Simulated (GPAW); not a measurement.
# Work function of 1T-PbCl2 monolayer at several levels, part 2 of 3

How far do functional and basis move the work function of 1T-PbCl2 monolayer? Where a layer proves gapped, the work function hangs on where the smearing puts the Fermi level, and the band edges take its place.

GPAW 26.7.0; GPAW, PAW setups; layer in a repeated cell with vacuum, relaxation of atoms and in-plane cell (the session's first sound run).

So far, upper work function (eV): step 3 (plane waves, PBE) 5.43.

## Step 4: OptPBE vdW: xc = "optPBE-vdW"

Level of this step: GPAW, PAW setups; slab in vacuum (GPAW).

The same geometry under optPBE-vdW, to see how far the functional moves the levels against the vacuum (the van der Waals functionals take revPBE setups).

File run.py:

```python
import json
import numpy as np
from ase import Atoms
from gpaw import GPAW, PW

slab = Atoms(
    ['Cl', 'Pb', 'Cl'],
    positions=[
        [2.19292, 1.26609, 9.00000],
        [-0.00000, 0.00000, 10.49182],
        [0.00000, 2.53216, 11.98363]],
    cell=[[4.38583, -0.0, 0.0], [-2.19292, 3.79825, 0.0], [0.0, 0.0, 20.9836]],
    pbc=[True, True, False])

slab.calc = GPAW(mode=PW(400), xc='optPBE-vdW', kpts={'size': (9, 9, 1), 'gamma': True},
                 occupations={'name': 'fermi-dirac', 'width': 0.05}, nbands='200%',
                 convergence={'density': 1e-05}, maxiter=200,
                 poissonsolver={'dipolelayer': 'xy'},
                 symmetry={'tolerance': 1e-3}, txt='slab.txt')
result = {}
energy = slab.get_potential_energy()
fermi = slab.calc.get_fermi_level()
v = slab.calc.get_electrostatic_potential().mean((0, 1)) - fermi
n = slab.calc.get_pseudo_density().mean((0, 1))
L = slab.cell[2, 2]
z = np.arange(len(v)) * L / len(v)
low, high = slab.positions[:, 2].min(), slab.positions[:, 2].max()
below, above = np.interp([low - 6.8, high + 6.8], z, v)
slopes = [np.interp(x, z, np.gradient(v, z)) for x in (low - 6.8, high + 6.8)]
eps = np.array([[slab.calc.get_eigenvalues(k, s) for k in range(len(slab.calc.get_ibz_k_points()))]
                for s in range(slab.calc.get_number_of_spins())]) - fermi
top, bottom = eps[eps < 0].max(), eps[eps > 0].min()
dipole = slab.get_dipole_moment()[2]
print(f'energy {energy:.4f} eV, Fermi level {fermi:.4f} eV, dipole {dipole:.5f} e A')
print(f'potential 6.8 A off the faces, from the Fermi level: lower {below:.4f} eV, upper {above:.4f} eV')
print(f'slope of the potential there: lower {slopes[0]:.5f}, upper {slopes[1]:.5f} eV/A')
print(f'nearest levels on the mesh: {top:.4f} and {bottom:.4f} eV')
print('magnetic moment', round(slab.get_magnetic_moment(), 3))
result.update(energy=energy, fermi=fermi, dipole=dipole, below=below, above=above, slopes=slopes, edges=[top, bottom],
              z=z.tolist(), v=v.tolist(), n=n.tolist(), positions=slab.positions.tolist(),
              forces=slab.get_forces(apply_constraint=False).tolist(), moments=slab.get_magnetic_moments().tolist())
json.dump(result, open('result.json', 'w'))
```

Launch:

```bash
$ OMP_NUM_THREADS=1 OPENBLAS_NUM_THREADS=1 python run.py
```

What it wrote:

```text
energy -37.4545 eV, Fermi level -3.1480 eV, dipole 0.00032 e A
potential 6.8 A off the faces, from the Fermi level: lower 5.5229 eV, upper 5.5187 eV
slope of the potential there: lower 0.00002, upper -0.00002 eV/A
nearest levels on the mesh: -2.0200 and 1.0359 eV
magnetic moment 0.0
```

Run time: 54 s. Hardware: 1 thread of Arm Neoverse V1, shared host; peak memory 0.46 GiB.

Numbers from this step:

| Item | Value |
| --- | --- |
| dipole along the normal | 3.24e-4 e·Å |
| levels nearest the Fermi level on the mesh | -2.020, 1.036 eV from the Fermi level |
| upper work function | 5.519 eV |
| lower work function | 5.523 eV |
| upper ionisation energy | 7.539 eV |

Electrostatic potential energy of an electron (without an applied field's), less the Fermi level, planar mean against z:

```
z (Å)  electrostatic potential energy of an electron (without an applied field's), less the Fermi level, planar mean (eV)
  0.0                                                                                                                5.52
  0.5                                                                                                                5.52
  1.0                                                                                                                5.52
  1.5                                                                                                                5.52
  2.0                                                                                                                5.52
  2.5                                                                                                                5.52
  3.0                                                                                                                5.52
  3.5                                                                                                                5.52
  4.0                                                                                                                5.52
  4.5                                                                                                                5.52
  5.0                                                                                                                5.52
  5.5                                                                                                                5.52
  6.0                                                                                                                5.52
  6.5                                                                                                                5.51
  7.0                                                                                                                5.48
  7.5                                                                                                                5.31
  8.0                                                                                                                4.44
  8.5                                                                                                               0.212
  9.0                                                                                                               -8.41
  9.5                                                                                                               -3.20
 10.0                                                                                                               -6.28
 10.5                                                                                                               -12.9
 11.0                                                                                                               -6.00
 11.5                                                                                                               -3.33
 12.0                                                                                                               -8.34
 12.5                                                                                                               0.474
 13.0                                                                                                                4.49
 13.5                                                                                                                5.31
 14.0                                                                                                                5.48
 14.5                                                                                                                5.51
 15.0                                                                                                                5.52
 15.5                                                                                                                5.52
 16.0                                                                                                                5.52
 16.5                                                                                                                5.52
 17.0                                                                                                                5.52
 17.5                                                                                                                5.52
 18.0                                                                                                                5.52
 18.5                                                                                                                5.52
 19.0                                                                                                                5.52
 19.5                                                                                                                5.52
 20.0                                                                                                                5.52
 20.5                                                                                                                5.52
```

Pseudo valence density, planar mean against z:

z (Å), pseudo valence density, planar mean (e/Å³) and a bar:
```
      5.5      0.000 
      6.0      0.000 
      6.5      0.001 
      7.0      0.003 
      7.5      0.012 
      8.0      0.066 ###
      8.5      0.230 #########
      9.0      0.280 ###########
      9.5      0.319 ############
     10.0      0.399 ###############
     10.5      0.772 ##############################
     11.0      0.391 ###############
     11.5      0.321 ############
     12.0      0.279 ###########
     12.5      0.224 #########
     13.0      0.062 ##
     13.5      0.012 
     14.0      0.002 
     14.5      0.001 
     15.0      0.000 
     15.5      0.000
```

Force by atom:

```
atom  x (eV/Å)  y (eV/Å)  z (eV/Å)   size
 Cl1     0.000     0.000    -0.114  0.114
 Pb2     0.000     0.000     0.000  0.000
 Cl3     0.000     0.000     0.114  0.114
```

The highest filled level lies 2.02 eV under the Fermi level, so the ionisation energy from the upper face is 5.519 + 2.02 = 7.539 eV, against 7.334 eV in the base run.

## Step 5: Self-consistent run: xc = "LDA"

The same geometry under LDA, to see how far the functional moves the levels against the vacuum.

Edit run.py of step 4 so:

```diff
@@ -14,3 +14,3 @@
 
-slab.calc = GPAW(mode=PW(400), xc='optPBE-vdW', kpts={'size': (9, 9, 1), 'gamma': True},
+slab.calc = GPAW(mode=PW(400), xc='LDA', kpts={'size': (9, 9, 1), 'gamma': True},
                  occupations={'name': 'fermi-dirac', 'width': 0.05}, nbands='200%',
```

What it wrote:

```text
energy -11.8416 eV, Fermi level -3.3923 eV, dipole 0.00033 e A
potential 6.8 A off the faces, from the Fermi level: lower 5.7173 eV, upper 5.7130 eV
slope of the potential there: lower 0.00002, upper -0.00002 eV/A
nearest levels on the mesh: -1.8362 and 0.9664 eV
magnetic moment 0.0
```

The job ended after 38 s (1 thread; peak memory 0.23 GiB).

This step gave:

- dipole along the normal: 3.27e-4 e·Å
- levels nearest the Fermi level on the mesh: -1.836, 0.9664 eV from the Fermi level
- upper work function: 5.713 eV
- lower work function: 5.717 eV
- upper ionisation energy: 7.549 eV

Electrostatic potential energy of an electron (without an applied field's), less the Fermi level, planar mean against z:

z (Å), electrostatic potential energy of an electron (without an applied field's), less the Fermi level, planar mean (eV) and a bar from the least value:
```
      0.0        5.7 ##############################
      0.5        5.7 ##############################
      1.0        5.7 ##############################
      1.5        5.7 ##############################
      2.0        5.7 ##############################
      2.5        5.7 ##############################
      3.0        5.7 ##############################
      3.5        5.7 ##############################
      4.0        5.7 ##############################
      4.5        5.7 ##############################
      5.0        5.7 ##############################
      5.5        5.7 ##############################
      6.0        5.7 ##############################
      6.5        5.7 ##############################
      7.0        5.7 ##############################
      7.5        5.5 ##############################
      8.0        4.7 ############################
      8.5        0.5 #####################
      9.0       -8.1 #######
      9.5       -2.8 ################
     10.0       -5.8 ###########
     10.5      -12.4 
     11.0       -5.5 ###########
     11.5       -2.9 ################
     12.0       -8.0 #######
     12.5        0.7 ######################
     13.0        4.7 ############################
     13.5        5.5 ##############################
     14.0        5.7 ##############################
     14.5        5.7 ##############################
     15.0        5.7 ##############################
     15.5        5.7 ##############################
     16.0        5.7 ##############################
     16.5        5.7 ##############################
     17.0        5.7 ##############################
     17.5        5.7 ##############################
     18.0        5.7 ##############################
     18.5        5.7 ##############################
     19.0        5.7 ##############################
     19.5        5.7 ##############################
     20.0        5.7 ##############################
     20.5        5.7 ##############################
```

The highest filled level lies 1.84 eV under the Fermi level, so the ionisation energy from the upper face is 5.713 + 1.84 = 7.549 eV, against 7.334 eV in the base run.

## Step 6: Self-consistent run: xc = "RPBE"

The same geometry under RPBE, to see how far the functional moves the levels against the vacuum.

Edit run.py of step 5 so:

```diff
@@ -14,3 +14,3 @@
 
-slab.calc = GPAW(mode=PW(400), xc='LDA', kpts={'size': (9, 9, 1), 'gamma': True},
+slab.calc = GPAW(mode=PW(400), xc='RPBE', kpts={'size': (9, 9, 1), 'gamma': True},
                  occupations={'name': 'fermi-dirac', 'width': 0.05}, nbands='200%',
```

What it wrote:

```text
energy -10.0694 eV, Fermi level -2.9691 eV, dipole 0.00033 e A
potential 6.8 A off the faces, from the Fermi level: lower 5.3197 eV, upper 5.3154 eV
slope of the potential there: lower 0.00002, upper -0.00002 eV/A
nearest levels on the mesh: -1.9479 and 1.2402 eV
magnetic moment 0.0
```

The job ended after 42 s (1 thread; peak memory 0.24 GiB).

This step gave:

* dipole along the normal: 3.25e-4 e·Å
* levels nearest the Fermi level on the mesh: -1.948, 1.240 eV from the Fermi level
* upper work function: 5.315 eV
* lower work function: 5.320 eV
* upper ionisation energy: 7.263 eV

The highest filled level lies 1.95 eV under the Fermi level, so the ionisation energy from the upper face is 5.315 + 1.95 = 7.263 eV, against 7.334 eV in the base run.

## Step 7: Self-consistent run: xc = "revPBE"

The same geometry under revPBE, to see how far the functional moves the levels against the vacuum.

Edit run.py of step 6 so:

```diff
@@ -14,3 +14,3 @@
 
-slab.calc = GPAW(mode=PW(400), xc='RPBE', kpts={'size': (9, 9, 1), 'gamma': True},
+slab.calc = GPAW(mode=PW(400), xc='revPBE', kpts={'size': (9, 9, 1), 'gamma': True},
                  occupations={'name': 'fermi-dirac', 'width': 0.05}, nbands='200%',
```

What it wrote:

```text
energy -10.1016 eV, Fermi level -2.9822 eV, dipole 0.00033 e A
potential 6.8 A off the faces, from the Fermi level: lower 5.3243 eV, upper 5.3200 eV
slope of the potential there: lower 0.00002, upper -0.00002 eV/A
nearest levels on the mesh: -1.9336 and 1.2319 eV
magnetic moment 0.0
```

Wall time 41 s (1 thread); peak memory 0.24 GiB.

This step gave:

| Property | Result |
| --- | --- |
| levels nearest the Fermi level on the mesh | -1.934, 1.232 eV from the Fermi level |
| upper work function | 5.320 eV |
| lower work function | 5.324 eV |
| upper ionisation energy | 7.254 eV |

Table of electrostatic potential energy of an electron (without an applied field's), less the Fermi level, planar mean by z:

z (Å), electrostatic potential energy of an electron (without an applied field's), less the Fermi level, planar mean (eV) and a bar from the least value:
```
      0.0        5.3 ##############################
      0.5        5.3 ##############################
      1.0        5.3 ##############################
      1.5        5.3 ##############################
      2.0        5.3 ##############################
      2.5        5.3 ##############################
      3.0        5.3 ##############################
      3.5        5.3 ##############################
      4.0        5.3 ##############################
      4.5        5.3 ##############################
      5.0        5.3 ##############################
      5.5        5.3 ##############################
      6.0        5.3 ##############################
      6.5        5.3 ##############################
      7.0        5.3 ##############################
      7.5        5.1 ##############################
      8.0        4.3 ############################
      8.5        0.1 #####################
      9.0       -8.5 #######
      9.5       -3.2 ################
     10.0       -6.3 ###########
     10.5      -12.9 
     11.0       -6.0 ###########
     11.5       -3.4 ################
     12.0       -8.4 #######
     12.5        0.4 ######################
     13.0        4.3 ############################
     13.5        5.1 ##############################
     14.0        5.3 ##############################
     14.5        5.3 ##############################
     15.0        5.3 ##############################
     15.5        5.3 ##############################
     16.0        5.3 ##############################
     16.5        5.3 ##############################
     17.0        5.3 ##############################
     17.5        5.3 ##############################
     18.0        5.3 ##############################
     18.5        5.3 ##############################
     19.0        5.3 ##############################
     19.5        5.3 ##############################
     20.0        5.3 ##############################
     20.5        5.3 ##############################
```

The highest filled level lies 1.93 eV under the Fermi level, so the ionisation energy from the upper face is 5.320 + 1.93 = 7.254 eV, against 7.334 eV in the base run.

## Step 8: Self-consistent run: xc = "vdW-DF2"

The same geometry under vdW-DF2, to see how far the functional moves the levels against the vacuum (the van der Waals functionals take revPBE setups).

Edit run.py of step 7 so:

```diff
@@ -14,3 +14,3 @@
 
-slab.calc = GPAW(mode=PW(400), xc='revPBE', kpts={'size': (9, 9, 1), 'gamma': True},
+slab.calc = GPAW(mode=PW(400), xc='vdW-DF2', kpts={'size': (9, 9, 1), 'gamma': True},
                  occupations={'name': 'fermi-dirac', 'width': 0.05}, nbands='200%',
```

What it wrote:

```text
energy -237.6521 eV, Fermi level -3.3409 eV, dipole 0.00032 e A
potential 6.8 A off the faces, from the Fermi level: lower 5.7433 eV, upper 5.7391 eV
slope of the potential there: lower 0.00002, upper -0.00002 eV/A
nearest levels on the mesh: -1.9855 and 0.9542 eV
magnetic moment 0.0
```

Elapsed: 55 s, on 1 thread; peak memory 0.46 GiB.

Numbers from this step:

| Item | Value |
| --- | --- |
| dipole along the normal | 3.24e-4 e·Å |
| levels nearest the Fermi level on the mesh | -1.986, 0.9542 eV from the Fermi level |
| upper work function | 5.739 eV |
| lower work function | 5.743 eV |
| upper ionisation energy | 7.725 eV |

The highest filled level lies 1.99 eV under the Fermi level, so the ionisation energy from the upper face is 5.739 + 1.99 = 7.725 eV, against 7.334 eV in the base run.

## Step 9: Real-space grid: mode = "fd"

A real-space grid is a second complete basis, so it checks the plane-wave result.

Edit run.py of step 8 so:

```diff
@@ -3,3 +3,3 @@
 from ase import Atoms
-from gpaw import GPAW, PW
+from gpaw import GPAW
 
@@ -14,3 +14,3 @@
 
-slab.calc = GPAW(mode=PW(400), xc='vdW-DF2', kpts={'size': (9, 9, 1), 'gamma': True},
+slab.calc = GPAW(mode='fd', h=0.18, xc='PBE', kpts={'size': (9, 9, 1), 'gamma': True},
                  occupations={'name': 'fermi-dirac', 'width': 0.05}, nbands='200%',
```

What it wrote:

```text
energy -10.7914 eV, Fermi level -5.2851 eV, dipole 0.00029 e A
potential 6.8 A off the faces, from the Fermi level: lower 5.2872 eV, upper 5.2830 eV
slope of the potential there: lower -0.00000, upper 0.00000 eV/A
nearest levels on the mesh: -2.0490 and 0.9858 eV
magnetic moment 0.0
```

Elapsed: 2.1 min, on 1 thread; peak memory 0.59 GiB.

This step gave:

```yaml
dipole_along_the_normal: 2.86e-4 e·Å
levels_nearest_the_fermi_level_on_the_mesh: -2.049, 0.9858 eV from the Fermi level
upper_work_function: 5.283 eV
lower_work_function: 5.287 eV
upper_ionisation_energy: 7.332 eV
```

The highest filled level lies 2.05 eV under the Fermi level, so the ionisation energy from the upper face is 5.283 + 2.05 = 7.332 eV, against 7.334 eV in the base run.

(Part 2 of 3 ends here.)

[Logs are printed without paths, hosts, clocks, repeated set-up lines and the standing remarks that a program may print on its own settings, such as how far it seeks lower states.]

[Hosts, paths, dates, database ids (printed as entryN), source tags and the programs' standing remarks are cut or masked in the printed files.]
